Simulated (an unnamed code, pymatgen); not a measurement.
**Indexing a powder pattern**

A single-phase powder gives the lines below with neutrons of λ = 2.52 Å. It contains La and Be. Its calculated density is 4.48 g/cm³.

Simulated with pymatgen: kinematic powder neutron diffraction, constant wavelength, bound coherent scattering lengths of natural elements, Lorentz factor 1/(sin² θ cos θ), nuclear scattering alone; no thermal factor. Listed are lines of intensity 1 or more between 0° and 150°.

```csv
2θ (°),d (Å),I
39.867,3.6958,3.9
57.686,2.6119,59.7
72.478,2.1314,47.7
85.978,1.8479,13.2
86.066,1.8464,7.5
99.461,1.6513,32.4
128.962,1.3962,76.6
149.691,1.3054,100.0
```

**Task.** Index the lines, give the cell and say what the absences tell of the space group.

The lines index on hexagonal axes, where 1/d² = 4(h² + hk + k²)/(3a²) + l²/c². Least squares over the listed lines gives 4/(3a²) = 0.073374 and 1/c² = 0.073213 Å⁻².

```
 2θ (°)  1/d² obs  hkl  1/d² calc
 39.867   0.07321  001    0.07321
 57.686   0.14659  101    0.14659
 72.478   0.22012  110    0.22012
 85.978   0.29285  002    0.29285
 86.066   0.29333  111    0.29334
 99.461   0.36671  201    0.36671
128.962   0.51298  112    0.51298
149.691   0.58683  211    0.58683
```

Cell: a = 4.2628 Å, c = 3.6958 Å; volume 58.2 Å³.

In the true structure no condition holds for general hkl: the lattice is primitive. The space group sets no further condition on zones or rows. Absences alone leave P3, P-3, P312, P321, P3m1, P31m, P-31m, P-3m1, P6, P-6, P6/m, P622, P6mm, P-6m2, P-62m and P6/mmm; intensities must choose among them.

The cell's mass is ρV/1.6605 = 157 u, which 1 × LaBe2 (156.93 u each) matches.

The pattern was computed from this structure, LaBe2, P6/mmm (no. 191):

```csv
site,atom,x,y,z
1a,La,0,0,0
2d,Be,2/3,1/3,1/2
```

A made-up structure: cell and coordinates come from a r2SCAN relaxation of a made-up starting structure.

Run times and hardware (LaBe2), all on 4 threads of Arm Neoverse V2, shared host:

| program | run | level | atoms | k-mesh | cutoff | wall time |
| --- | --- | --- | --- | --- | --- | --- |
| pymatgen | neutron powder pattern | – | – | – | – | 1.2 s |
| unnamed code | cell relaxation | r2SCAN | 3 | 8×8×7 | 500 eV | 6.8 s |

[Logs are printed without paths, hosts, clocks, repeated set-up lines and the standing remarks that a program may print on its own settings, such as how far it seeks lower states.]

[A formula made up here can match a known compound.]
